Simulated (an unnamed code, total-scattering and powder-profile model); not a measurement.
# A powder scan of BaRu2N2

Simulated profile: kinematic lines, pseudo-Voigt shape with a Gaussian part from the instrument and a Lorentzian part 0.9λ/(D cos θ) + 4ε tan θ from the sample; no absorption or asymmetry.

Set-up: Cu Kα1+Kα2 X-rays, λ = 1.5406 Å (Kα1); 5° to 80° in steps of 0.02°; instrument width H² = U tan²θ + V tan θ + W with U = 0.0266, V = -0.00381, W = 0.0079 deg²; strongest peak 30000 counts, Poisson noise, background 1 % of it at low angle. The phase is pure BaRu2N2. The structure is made up (other elements in a known structure type) and was relaxed with DFT (PBE) in that symmetry; it need not be stable. Peaks picked from the smoothed scan:

```tsv
2θ (°)	height	FWHM (°)
15.637	28.3	0.102
25.328	46.9	0.123
31.561	45.2	0.139
33.903	35.4	0.145
34.285	1.4	0.158
37.870	100.0	0.160
46.983	6.9	0.185
47.266	3.4	0.090
49.246	24.3	0.145
51.979	2.2	0.211
56.168	6.6	0.128
59.669	18.6	0.132
59.830	9.2	0.056
60.407	21.8	0.131
60.574	11.0	0.059
61.129	7.5	0.134
61.289	3.7	0.060
62.584	2.0	0.136
65.877	3.3	0.142
70.423	2.9	0.144
72.203	5.2	0.144
72.411	2.5	0.092
77.890	0.9	0.164
```

Picked widths are read at half the prominence, so those of peaks with close neighbours or at the end of the range are artefacts. Some picked peaks are Kα2 partners.

Q: What cell do the peaks give, and how far can it be trusted?

On tetragonal axes (1/d² = (h² + k²)/a² + l²/c²) the peaks free of neighbours at other d are 15.637° = 002, 25.328° = 101, 31.561° = 004, 33.903° = 103, 37.870° = 112, 49.246° = 200, 51.979° = 202, 56.168° = 211, 59.669° = 204, 60.407° = 116, 61.129° = 213, 62.584° = 107, 65.877° = 008, 70.423° = 215, 72.203° = 220. Least squares on the picked positions gives a = 3.6977 Å, c = 11.3328 Å, r.m.s. 0.0056° in 2θ. The other picked peaks are weak, overlap or lie at the end of the range, and are left out of the fit. Where Kα1 and Kα2 aren't resolved the maximum lies above the Kα1 position, which biases the cell low.

The simulation used a = 3.6977 Å, c = 11.3332 Å in I4/mmm, with an ideal sample; 23 lines above 0.2 % of the strongest lie in the range and 23 maxima were picked. The fitted edges miss the true ones by up to 0.0005 Å.

All indices obey h+k+l=2n, so the lattice is body-centred (I). The space group sets no further condition on zones or rows. Absences alone leave I4, I-4, I4/m, I422, I4mm, I-4m2, I-42m and I4/mmm; intensities must choose among them.

Run time: 36 s on 4 threads of Arm Neoverse V1, shared host (unnamed code, cell relaxation, PBE, BaRu2N2, 5 atoms, k-mesh 10×10×10, cutoff 420 eV).

[Logs are printed without paths, hosts, clocks, repeated set-up lines and the standing remarks that a program may print on its own settings, such as how far it seeks lower states.]

[A formula made up here can match a known compound.]
